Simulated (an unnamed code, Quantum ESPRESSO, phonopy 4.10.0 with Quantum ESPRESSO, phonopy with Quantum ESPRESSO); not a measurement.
**Sr3Nb (Pm-3m): what a setting does to phonons from forces**

Aim: how the phonons of Sr3Nb (Pm-3m) from displaced cells move with one setting.

Calculated with Quantum ESPRESSO 7.5; DFT PBE, scalar-relativistic, plane waves, PseudoDojo norm-conserving pseudopotentials (first level).

Report form: the programs' logs are mostly left out.

The structure was built from a prototype and need not be the compound's stable phase.

## 1. Set-up

The structure is cubic, space group Pm-3m (No. 221). The conventional cell has a = 5.601 Å, b = 5.601 Å, c = 5.601 Å, α = 90.00°, β = 90.00°, γ = 90.00°. Nearest to Nb lie 12 Sr at 3.96 Å. Nearest to Sr lie 8 Sr at 3.96 Å and 4 Nb at 3.96 Å. Farther neighbours are not listed.

## 2. A probe with smearing

A cheap run with smearing and empty bands tells whether the crystal has a gap, which sets the smearing width and the k meshes later on.

This step: DFT PBE, scalar-relativistic, plane waves, PAW; PAW set soft_1 (unnamed code).

Input file input.yaml:

```yaml
crystal:
  lattice:
    - [5.60068019, 0.0, 0.0]
    - [0.0, 5.60068019, 0.0]
    - [0.0, 0.0, 5.60068019]
  atoms:
    - { symbol: Nb, position: [0.0, 0.0, 0.0] }
    - { symbol: Sr, position: [0.0, 0.5, 0.5] }
    - { symbol: Sr, position: [0.5, 0.0, 0.5] }
    - { symbol: Sr, position: [0.5, 0.5, 0.0] }
kpoints:
  mp_grid: { grid: [4, 4, 4] }
hamiltonian:
  xc: pbe
  pseudopotentials: { kind: paw, paw: { folder: soft_1 } }
scf:
  occupations: { method: gaussian, width: 0.1 }
output:
  forces: true
  stress: true
  eigenvalues: true
```

On the command line:

```sh
> dft run input.yaml --threads 4 --pin off --max-ram 9216MiB --backend cpu --events-out ev --progress --plain --runs-dir out
```

Elapsed: 1.1 s, on 4 threads of Arm Neoverse V2, shared host; peak memory 0.43 GiB.

Numbers from this step:

| Quantity | Value |
| --- | --- |
| pressure | -2.499 GPa |
| volume per atom | 43.92 Å³ |
| gap on the k-mesh | 0 eV |

No gap opens on this mesh, so smearing is kept; the start stands at -2.5 GPa.

## 3. The level's own cell, Quantum ESPRESSO PBE

A level has its own equilibrium cell, which is sought here. Plane waves with PseudoDojo NC potentials: the basis doesn't move with the atoms and converges with the cutoff.

This step: DFT PBE, scalar-relativistic, plane waves, PseudoDojo norm-conserving pseudopotentials (Quantum ESPRESSO 7.5).

Input file relax.py:

```python
import os
import numpy as np
from ase.io import read, write
from ase.calculators.espresso import Espresso, EspressoProfile
from ase.constraints import FixSymmetry
from ase.optimize import BFGS
from ase.filters import FrechetCellFilter

def calculator(label):
    return Espresso(profile=EspressoProfile(command='mpirun -n 4 pw.x -nk 4', pseudo_dir=os.path.abspath('pseudo')), directory=label,
                    pseudopotentials={'Nb': 'Nb.upf', 'Sr': 'Sr.upf'}, kpts=(8, 8, 8),
                    input_data=dict(ecutwfc=86.0, ecutrho=344.0, occupations='smearing', smearing='fd', degauss=0.00735, conv_thr=1e-10,
                                    mixing_beta=0.7, electron_maxstep=200, tprnfor=True, tstress=True))

atoms = read('POSCAR')
atoms.set_constraint(FixSymmetry(atoms, symprec=1e-3))
atoms.calc = calculator('relax')
opt = BFGS(FrechetCellFilter(atoms), trajectory='relax.traj')
if not opt.run(fmax=0.002, steps=80):
    raise RuntimeError('relaxation not converged')
print('cell', atoms.cell.cellpar().round(4), 'volume per atom', round(atoms.get_volume() / len(atoms), 4))
```

Input file POSCAR:

```
Nb Sr
 1.0000000000000000
     5.6006801900000003    0.0000000000000000    0.0000000000000000
     0.0000000000000000    5.6006801900000003    0.0000000000000000
     0.0000000000000000    0.0000000000000000    5.6006801900000003
 Nb  Sr 
   1   3
Direct
  0.0000000000000000  0.0000000000000000  0.0000000000000000
  0.0000000000000000  0.5000000000000000  0.5000000000000000
  0.5000000000000000  0.0000000000000000  0.5000000000000000
  0.5000000000000000  0.5000000000000000  0.0000000000000000
```

On the command line:

```sh
> python relax.py
```

The run was cut off at its time limit.

No relaxed cell came of it, so the runs below take the starting cell.

## 4. Forces on displaced atoms, k mesh 3×3×3

At the zone centre all cells move alike, so single atoms of the unit cell are moved, by 0.02 Å along the few directions that symmetry leaves unlike. No relaxation ended before, so this is the starting cell.

Input file forces.py:

```python
import os
import numpy as np
from ase.io import read, write
from ase.calculators.espresso import Espresso, EspressoProfile
from glob import glob

def calculator(label):
    return Espresso(profile=EspressoProfile(command='mpirun -n 4 pw.x -nk 4', pseudo_dir=os.path.abspath('pseudo')), directory=label,
                    pseudopotentials={'Nb': 'Nb.upf', 'Sr': 'Sr.upf'}, kpts=(3, 3, 3),
                    input_data=dict(ecutwfc=74.0, ecutrho=296.0, occupations='smearing', smearing='fd', degauss=0.00735, conv_thr=1e-10,
                                    mixing_beta=0.7, electron_maxstep=200, tprnfor=True, tstress=False))

forces = []
for name in sorted(glob('POSCAR-*')):
    atoms = read(name, format='vasp')
    atoms.calc = calculator(name.replace('POSCAR', 'disp'))
    forces.append(atoms.get_forces())
    print(name, 'energy', round(atoms.get_potential_energy(), 6), 'eV  largest force', round(float(abs(forces[-1]).max()), 5), 'eV/A', flush=True)
np.save('forces.npy', np.array(forces))
```

POSCAR is that of step 3.

Input file displace.py:

```python
import phonopy
from phonopy.interface.calculator import read_crystal_structure, write_supercells_with_displacements

cell, info = read_crystal_structure('POSCAR', interface_mode='vasp')
ph = phonopy.Phonopy(cell, supercell_matrix=[1, 1, 1], primitive_matrix='P')
ph.generate_displacements(distance=0.02)
write_supercells_with_displacements('vasp', ph.supercell, ph.supercells_with_displacements)
ph.save('phonopy_disp.yaml')
print(len(ph.supercells_with_displacements), 'displaced supercells of', len(ph.supercell), 'atoms')
```

On the command line:

```sh
> python displace.py
> python forces.py
```

The largest force components lie between 0.018 and 0.048 eV/Å.

## 5. From forces to phonons, k mesh 3×3×3

Forces over shifts give the constants, symmetry fills in the rest, and the drift of the forces is removed so that the acoustic modes vanish at Γ.

Input file phonons.py:

```python
import numpy as np
import phonopy

ph = phonopy.load('phonopy_disp.yaml', produce_fc=False, is_nac=False)
f = np.load('forces.npy')
ph.forces = f - f.mean(axis=1, keepdims=True)
ph.produce_force_constants()
ph.symmetrize_force_constants()
ph.run_qpoints([[0, 0, 0]])
print('THz', np.round(ph.qpoints.frequencies[0], 3))
ph.set_irreps([0, 0, 0], degeneracy_tolerance=0.05)
ph.show_irreps()
```

On the command line:

```sh
> python phonons.py
```

Worked out from the results:

- highest optical zone-centre mode (no LO-TO term): 119.3 cm⁻¹
- lowest optical zone-centre mode: 57.13 cm⁻¹

No LO-TO term; unit eigenvectors of the mass-weighted matrix. Modes at Γ, with each element's share of the kinetic energy:

```csv
mode,frequency (cm⁻¹),symmetry,Nb %,Sr %
1,0.0,T1u,26,74
2,0.0,T1u,26,74
3,0.0,T1u,26,74
4,57.1,T1u,72,28
5,57.1,T1u,72,28
6,57.1,T1u,72,28
7,73.6,T2u,0,100
8,73.6,T2u,0,100
9,73.6,T2u,0,100
10,119.3,T1u,2,98
11,119.3,T1u,2,98
12,119.3,T1u,2,98
```

Displacements in mode 4 (57.1 cm⁻¹), the largest set to 1:
```
Nb1 -0.11  0.39  1.00
Sr2  0.02 -0.17 -0.44
Sr3  0.05 -0.07 -0.44
Sr4  0.05 -0.17 -0.19
```

Displacements in mode 9 (73.6 cm⁻¹), the largest set to 1:
```
Nb1  0.00  0.00  0.00
Sr2  0.00 -0.57 -1.00
Sr3 -0.03  0.00  1.00
Sr4  0.03  0.57  0.00
```

The lowest optical mode at Γ lies at 57 cm⁻¹.

## 6. Forces on displaced atoms, k mesh 4×4×4

Forces are sums over the zone, so the k mesh is scanned at a fixed cell. No relaxation ended before, so this is the starting cell.

Changes to forces.py since step 4:

```diff
@@ -8,3 +8,3 @@
     return Espresso(profile=EspressoProfile(command='mpirun -n 4 pw.x -nk 4', pseudo_dir=os.path.abspath('pseudo')), directory=label,
-                    pseudopotentials={'Nb': 'Nb.upf', 'Sr': 'Sr.upf'}, kpts=(3, 3, 3),
+                    pseudopotentials={'Nb': 'Nb.upf', 'Sr': 'Sr.upf'}, kpts=(4, 4, 4),
                     input_data=dict(ecutwfc=74.0, ecutrho=296.0, occupations='smearing', smearing='fd', degauss=0.00735, conv_thr=1e-10,
```

POSCAR is that of step 4.

displace.py is that of step 4.

On the command line:

```sh
> python displace.py
> python forces.py
```

The largest force components lie between 0.019 and 0.047 eV/Å.

## 7. From forces to phonons, k mesh 4×4×4

phonons.py is that of step 5.

On the command line:

```sh
> python phonons.py
```

The highest optical mode goes from 119.3 cm⁻¹ in the first run to 118.4 cm⁻¹ in the same cell.

## 8. Side by side: Quantum ESPRESSO PBE PseudoDojo 74, k 3x3x3 and Quantum ESPRESSO PBE PseudoDojo 74, k 4x4x4

Modes are matched by rank at each shared wavevector, so modes of unlike symmetry can be paired where their order differs.

Numbers from this step:

```
root-mean-square difference : 1.14 cm⁻¹
largest difference          : 1.53 cm⁻¹
```

Mode numbers are those of the first run; the acoustic modes at Γ are left out. Frequencies side by side, by row:

```csv
q (reciprocal lattice),mode,"Quantum ESPRESSO PBE PseudoDojo 74, k 3x3x3 (cm⁻¹)","Quantum ESPRESSO PBE PseudoDojo 74, k 4x4x4 (cm⁻¹)"
0 0 0,4,57.13,58.66
0 0 0,5,57.13,58.66
0 0 0,6,57.13,58.66
0 0 0,7,73.63,74.52
0 0 0,8,73.63,74.52
0 0 0,9,73.63,74.52
0 0 0,10,119.3,118.4
0 0 0,11,119.3,118.4
0 0 0,12,119.3,118.4
```

The largest difference on the solved modes is 1.53 cm⁻¹, 1.3 % of the first level's highest frequency.

## 9. Displaced cells, k mesh 6×6×6

No relaxation ended before, so this is the starting cell.

Changes to forces.py since step 6:

```diff
@@ -8,3 +8,3 @@
     return Espresso(profile=EspressoProfile(command='mpirun -n 4 pw.x -nk 4', pseudo_dir=os.path.abspath('pseudo')), directory=label,
-                    pseudopotentials={'Nb': 'Nb.upf', 'Sr': 'Sr.upf'}, kpts=(4, 4, 4),
+                    pseudopotentials={'Nb': 'Nb.upf', 'Sr': 'Sr.upf'}, kpts=(6, 6, 6),
                     input_data=dict(ecutwfc=74.0, ecutrho=296.0, occupations='smearing', smearing='fd', degauss=0.00735, conv_thr=1e-10,
```

POSCAR is that of step 6.

displace.py is that of step 6.

On the command line:

```sh
> python displace.py
> python forces.py
```

The largest force components lie between 0.018 and 0.047 eV/Å.

## 10. From forces to phonons, k mesh 6×6×6

phonons.py is that of step 7.

On the command line:

```sh
> python phonons.py
```

The highest optical mode goes from 119.3 cm⁻¹ in the first run to 118.7 cm⁻¹ in the same cell.

## 11. Side by side: Quantum ESPRESSO PBE PseudoDojo 74, k 3x3x3 and Quantum ESPRESSO PBE PseudoDojo 74, k 6x6x6

Modes are paired by rank here, not by symmetry.

Numbers from this step:

```yaml
root_mean_square_difference: 0.55 cm⁻¹
largest_difference: 0.61 cm⁻¹
```

Mode numbers are those of the first run; the acoustic modes at Γ are left out. Frequencies side by side, by row:

```csv
q (reciprocal lattice),mode,"Quantum ESPRESSO PBE PseudoDojo 74, k 3x3x3 (cm⁻¹)","Quantum ESPRESSO PBE PseudoDojo 74, k 6x6x6 (cm⁻¹)"
0 0 0,4,57.13,57.63
0 0 0,5,57.13,57.63
0 0 0,6,57.13,57.63
0 0 0,7,73.63,74.16
0 0 0,8,73.63,74.16
0 0 0,9,73.63,74.16
0 0 0,10,119.3,118.7
0 0 0,11,119.3,118.7
0 0 0,12,119.3,118.7
```

The largest difference on the solved modes is 0.61 cm⁻¹, 0.51 % of the first level's highest frequency.

## 12. Displaced cells, k mesh 8×8×8

Changes to forces.py since step 9:

```diff
@@ -8,3 +8,3 @@
     return Espresso(profile=EspressoProfile(command='mpirun -n 4 pw.x -nk 4', pseudo_dir=os.path.abspath('pseudo')), directory=label,
-                    pseudopotentials={'Nb': 'Nb.upf', 'Sr': 'Sr.upf'}, kpts=(6, 6, 6),
+                    pseudopotentials={'Nb': 'Nb.upf', 'Sr': 'Sr.upf'}, kpts=(8, 8, 8),
                     input_data=dict(ecutwfc=74.0, ecutrho=296.0, occupations='smearing', smearing='fd', degauss=0.00735, conv_thr=1e-10,
```

POSCAR is that of step 9.

displace.py is that of step 9.

On the command line:

```sh
> python displace.py
> python forces.py
```

The largest force components lie between 0.018 and 0.047 eV/Å.

## 13. Force constants by phonopy, k mesh 8×8×8

phonons.py is that of step 10.

On the command line:

```sh
> python phonons.py
```

The highest optical mode goes from 119.3 cm⁻¹ in the first run to 118.7 cm⁻¹ in the same cell.

## 14. The two compared: Quantum ESPRESSO PBE PseudoDojo 74, k 3x3x3 and Quantum ESPRESSO PBE PseudoDojo 74, k 8x8x8

Worked out from the results:

```
root-mean-square difference : 0.45 cm⁻¹
largest difference          : 0.62 cm⁻¹
```

Mode numbers are those of the first run; the acoustic modes at Γ are left out. Frequencies side by side, by row:

```csv
q (reciprocal lattice),mode,"Quantum ESPRESSO PBE PseudoDojo 74, k 3x3x3 (cm⁻¹)","Quantum ESPRESSO PBE PseudoDojo 74, k 8x8x8 (cm⁻¹)"
0 0 0,4,57.13,57.35
0 0 0,5,57.13,57.35
0 0 0,6,57.13,57.35
0 0 0,7,73.63,74.04
0 0 0,8,73.63,74.04
0 0 0,9,73.63,74.04
0 0 0,10,119.3,118.7
0 0 0,11,119.3,118.7
0 0 0,12,119.3,118.7
```

The largest difference on the solved modes is 0.62 cm⁻¹, 0.52 % of the first level's highest frequency.

## 15. The ladder

Results are set side by side.

Optical modes at the zone centre, no LO-TO term. Levels:

```csv
level,volume (Å³/atom),highest (cm⁻¹),median (cm⁻¹),lowest optical (cm⁻¹),imaginary modes
"Quantum ESPRESSO PBE PseudoDojo 74, k 3x3x3",43.92,119.3,73.6,57.1,0
"Quantum ESPRESSO PBE PseudoDojo 74, k 4x4x4",43.92,118.4,74.5,58.7,0
"Quantum ESPRESSO PBE PseudoDojo 74, k 6x6x6",43.92,118.7,74.2,57.6,0
"Quantum ESPRESSO PBE PseudoDojo 74, k 8x8x8",43.92,118.7,74,57.4,0
```

The highest mode spans 118.4 to 119.3 cm⁻¹ over the rows.

## 16. Results

| Property | Result |
| --- | --- |
| highest and lowest optical mode, Quantum ESPRESSO PBE PseudoDojo 74, k 3x3x3 | 119 and 57 cm⁻¹ |
| highest and lowest optical mode, Quantum ESPRESSO PBE PseudoDojo 74, k 4x4x4 | 118 and 59 cm⁻¹ |
| highest and lowest optical mode, Quantum ESPRESSO PBE PseudoDojo 74, k 6x6x6 | 119 and 58 cm⁻¹ |
| highest and lowest optical mode, Quantum ESPRESSO PBE PseudoDojo 74, k 8x8x8 | 119 and 57 cm⁻¹ |
| highest optical zone-centre mode (no LO-TO term) (first level) | 119.3 cm⁻¹ |

In words: Of the settings tried, k 6x6x6 and k 8x8x8 hold all modes within 1 cm⁻¹ of the first run, whose highest mode lies at 119 cm⁻¹. With Quantum ESPRESSO PBE the optical modes of Sr3Nb at the zone centre run from 57 to 119 cm⁻¹, so it is stable at Γ. No row of the table has an imaginary mode at the zone centre; other wavevectors were not solved. Against the first run, k 6x6x6 comes nearest (0.6 cm⁻¹ at most) and k 4x4x4 is farthest (1.5 cm⁻¹). The first run is the reference of this series, not a converged limit; all members share the starting cell, since no relaxation ended. These are harmonic frequencies in the cell as listed, which was not relaxed: anharmonic shifts and linewidths are left out, and soft modes can hang on that cell. In a metal the frequencies hang on the k mesh and the smearing, most of all near Kohn anomalies. The runs are without spin polarisation, although the cell has an odd electron count or an open d or f shell, so a magnetic state was not tested. The structure is a hypothetical one, built on a prototype.

[Host names and launcher messages were left out of these logs when they were recorded.]

[Logs are printed without paths, hosts, clocks, repeated set-up lines and the standing remarks that a program may print on its own settings, such as how far it seeks lower states.]

[Hosts, paths, dates, database ids (printed as entryN), source tags and the programs' standing remarks are cut or masked in the printed files.]
